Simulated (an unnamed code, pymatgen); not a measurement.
**Diffraction from Al2Cr2B3 with Ga in place of Cr**

```cif
data_sample
_cell_length_a 3.50502
_cell_length_b 3.50502
_cell_length_c 23.50469
_cell_angle_alpha 90.0000
_cell_angle_beta 90.0000
_cell_angle_gamma 120.0000
_space_group_name_H-M_alt 'R-3m'
_space_group_IT_number 166
loop_
_space_group_symop_operation_xyz
  'x,y,z'
  '-x,-y,-z'
  '-y,x-y,z'
  'y,-x+y,-z'
  '-x+y,-x,z'
  'x-y,x,-z'
  'y,x,-z'
  '-y,-x,z'
  'x-y,-y,-z'
  '-x+y,y,z'
  '-x,-x+y,-z'
  'x,x-y,z'
  'x+333333/1000000,y+666667/1000000,z+666667/1000000'
  '-x+333333/1000000,-y+666667/1000000,-z+666667/1000000'
  '-y+333333/1000000,x-y+666667/1000000,z+666667/1000000'
  'y+333333/1000000,-x+y+666667/1000000,-z+666667/1000000'
  '-x+y+333333/1000000,-x+666667/1000000,z+666667/1000000'
  'x-y+333333/1000000,x+666667/1000000,-z+666667/1000000'
  'y+333333/1000000,x+666667/1000000,-z+666667/1000000'
  '-y+333333/1000000,-x+666667/1000000,z+666667/1000000'
  'x-y+333333/1000000,-y+666667/1000000,-z+666667/1000000'
  '-x+y+333333/1000000,y+666667/1000000,z+666667/1000000'
  '-x+333333/1000000,-x+y+666667/1000000,-z+666667/1000000'
  'x+333333/1000000,x-y+666667/1000000,z+666667/1000000'
  'x+666667/1000000,y+333333/1000000,z+333333/1000000'
  '-x+666667/1000000,-y+333333/1000000,-z+333333/1000000'
  '-y+666667/1000000,x-y+333333/1000000,z+333333/1000000'
  'y+666667/1000000,-x+y+333333/1000000,-z+333333/1000000'
  '-x+y+666667/1000000,-x+333333/1000000,z+333333/1000000'
  'x-y+666667/1000000,x+333333/1000000,-z+333333/1000000'
  'y+666667/1000000,x+333333/1000000,-z+333333/1000000'
  '-y+666667/1000000,-x+333333/1000000,z+333333/1000000'
  'x-y+666667/1000000,-y+333333/1000000,-z+333333/1000000'
  '-x+y+666667/1000000,y+333333/1000000,z+333333/1000000'
  '-x+666667/1000000,-x+y+333333/1000000,-z+333333/1000000'
  'x+666667/1000000,x-y+333333/1000000,z+333333/1000000'
loop_
_atom_site_label
_atom_site_type_symbol
_atom_site_fract_x
_atom_site_fract_y
_atom_site_fract_z
_atom_site_occupancy
  Cr1 Cr 0.000000 0.000000 0.87573 1
  Al1 Al 0.000000 0.000000 0.70420 1
  B1 B 0.000000 0.000000 0.000000 1
  B2 B 0.000000 0.000000 0.79115 1
```

A made-up structure: cell and coordinates come from a PBE relaxation of a made-up starting structure.

The pattern is calculated, not measured: kinematic powder X-ray diffraction, neutral independent atoms without anomalous dispersion, Lorentz-polarisation factor of an unpolarised beam without monochromator (pymatgen; no thermal factor). In this Laue class inequivalent planes fall at the same angle; a line is named by one strong member, which may differ between radiations.

Radiation: Cu Kα1 X-rays, λ = 1.54056 Å; lines of intensity 0.1 or more. Sites are counted in the order of the table. The series: Ga in place of Cr, at the fixed cell. At x = 0.5 the mixed sites hold 0.5 Cr, 0.5 Ga (multiplicity 6), and the other members scale with x.

Line positions don't change along the series; relative intensities do.

| 2θ (°) | hkl | x = 0 | 0.05 | 0.5 |
| --- | --- | --- | --- | --- |
| 11.28 | 003 | 61.8 | 64.0 | 83.5 |
| 22.68 | 006 | 2.0 | 1.9 | 1.4 |
| 29.65 | 101 | 76.4 | 77.1 | 82.9 |
| 30.39 | 012 | 33.1 | 32.3 | 25.7 |
| 33.19 | 104 | 48.4 | 49.9 | 61.8 |
| 34.31 | 009 | 15.4 | 15.7 | 17.4 |
| 35.16 | 015 | 100.0 | 100.0 | 100.0 |
| 40.01 | 107 | 77.8 | 77.7 | 76.5 |
| 42.80 | 018 | 24.1 | 24.9 | 31.6 |
| 46.31 | 0 0 12 | 34.2 | 34.2 | 34.2 |
| 48.97 | 1 0 10 | 18.6 | 18.2 | 14.9 |
| 52.15 | 110 | 85.1 | 85.0 | 84.0 |
| 52.32 | 0 1 11 | 12.2 | 12.4 | 14.2 |
| 53.54 | 113 | 5.6 | 6.0 | 9.3 |
| 57.57 | 116 | 0.6 | 0.6 | 0.4 |
| 58.89 | 0 0 15 | 0.7 | 0.7 | 1.1 |
| 59.45 | 1 0 13 | 3.1 | 3.3 | 4.8 |
| 61.14 | 021 | 7.3 | 7.4 | 8.8 |
| 61.56 | 202 | 3.9 | 3.8 | 3.0 |
| 63.23 | 024 | 6.3 | 6.5 | 9.0 |
| 63.24 | 0 1 14 | 3.2 | 3.1 | 2.3 |
| 63.92 | 119 | 10.9 | 11.2 | 13.9 |
| 64.46 | 205 | 16.0 | 16.1 | 16.7 |
| 67.69 | 027 | 14.8 | 14.9 | 15.2 |
| 69.67 | 208 | 4.4 | 4.6 | 6.5 |

Among lines that reach an intensity of 2 and stay in both lists, at x = 0.5 113 rises most in proportion (5.6 to 9.3) and 0 1 14 falls most (3.2 to 2.3). Each list is scaled to its own strongest line, so a change of that line moves all others; ratios of lines are what counts.

The contrast between Cr and Ga is 7 electrons for X-rays and 3.65 fm for neutrons (3.635 and 7.288 fm).

Q: Read x from I(113) = 7.84, I(0 1 14) = 2.61.

The ratio I(113)/I(0 1 14) runs 1.772 at 0, 1.951 at 0.05, 4.039 at 0.5. The sample's 3.004 interpolates to 0.317 on a logarithmic scale of the ratio; the value used was 0.3.

The same ends with neutrons of λ = 1.5402 Å (absorption by B left out) (no thermal factor), 2θ from 0° to 80°, the lines of either list (24 at most); a dash means under 1:

```csv
2θ (°),hkl,x = 0,0.5
11.28,003,2.5,10.7
22.67,006,6.0,4.6
29.64,101,38.2,46.0
30.38,012,26.9,21.2
33.18,104,9.6,1.3
34.30,009,16.7,18.6
35.16,015,2.5,-
40.00,107,6.7,10.5
42.79,018,1.3,5.3
46.30,0 0 12,16.4,18.5
48.96,1 0 10,55.7,45.0
52.13,110,100.0,100.0
52.30,0 1 11,-,2.5
53.52,113,-,3.4
57.55,116,6.7,5.2
58.87,0 0 15,3.6,4.2
61.12,021,10.8,13.1
61.54,202,7.9,6.2
63.21,024,3.2,-
63.23,0 1 14,28.4,22.0
63.90,119,35.1,39.0
67.67,027,2.9,4.5
69.66,208,-,2.4
71.24,1 0 16,2.5,5.2
```

Wall times in the study that this comes from, which may hold more runs than are used here (Al2Cr2B3), all on 4 threads of Arm Neoverse V1, shared host:

| program | run | level | atoms | k-mesh | cutoff | runs | wall time |
| --- | --- | --- | --- | --- | --- | --- | --- |
| pymatgen | X-ray powder pattern | – | – | – | – | 4 | 1.3 to 1.4 s each |
| pymatgen | neutron powder pattern | – | – | – | – | 2 | 1.3 s each |
| unnamed code | cell relaxation | PBE, spin-polarised | 7 | 10×10×10 | 420 eV | 1 | 90 s |

[Logs are printed without paths, hosts, clocks, repeated set-up lines and the standing remarks that a program may print on its own settings, such as how far it seeks lower states.]

[A formula made up here can match a known compound.]
